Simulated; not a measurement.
Some values are withheld and marked by numbers in brackets.

**The 1T-NiS2 bilayer (AA) under a gate**

The cell holds 6 atoms: 4 S and 2 Ni. Cell: a = 3.341 Å, b = 3.341 Å, c = 43.937 Å, α = 90.0°, β = 90.0°, γ = 120.0°. Regions: layer 1: 1T-NiS2, 3 atoms (2 S and 1 Ni); layer 2: 1T-NiS2, 3 atoms (2 S and 1 Ni). Vacuum lies along c.

```xyz
6
Lattice="3.3407 0.0000 0.0000 -1.6704 2.8931 0.0000 0.0000 0.0000 43.9373" Properties=species:S:1:pos:R:3
S     1.6704    0.9644   18.5500
Ni    0.0000    0.0000   19.7349
S     0.0000    1.9288   20.8799
S     1.6704    0.9644   23.0574
Ni    0.0000    0.0000   24.2024
S     0.0000    1.9288   25.3873
```

```yaml
method: plane-wave DFT, PBE-D3(BJ), built-in PAW (and 1 further level or step)
program: unnamed code
settings_of_one_run: cutoff 420 eV, 48×48×1 k-mesh, Fermi-Dirac occupations, smearing width 0.02585 eV, 2 layers, stack 1T-NiS2 bilayer (AA), gates one, above, added electrons 0, PAW set soft 2, distance from the layer to a gate 5 Å
cost: 12 runs, 35 min in all on 4 threads of Arm Neoverse V2, shared host (the runs of this entry)
notes: This run has no spin polarisation, although Ni can carry a moment. The program’s warnings: xc potential rough in thin density. The main runs have no spin polarisation; a magnetic state could lie lower and would change these results.
gap_with_uncharged_gates: none
gate_voltage_at_10x1e13_holes_per_cm2: [1]
gate_voltage_at_10x1e13_electrons_per_cm2: +6.99 V
total_capacitance_near_8x1e13_holes_per_cm2: 2.16 µF/cm²
```

Q: Give the missing entries.

[1] gate voltage at 10×10¹³ holes per cm² (1T-NiS2 bilayer, AA): -7.34 V. Putting 10×10¹³ holes per cm² on the layer takes -7.34 V on the gate; how far the Fermi level moves against the bands is taken for single layers without spin and with an even electron count alone.

[Logs are printed without paths, hosts, clocks, repeated set-up lines and the standing remarks that a program may print on its own settings, such as how far it seeks lower states.]

[Hosts, paths, dates, database ids (printed as entryN), source tags and the programs' standing remarks are cut or masked in the printed files.]

[Maps of the electrostatic potential energy from the program leave out the sawtooth potential of an applied field or a dipole correction, so their vacuum need not be flat; planar profiles and work functions include it.]
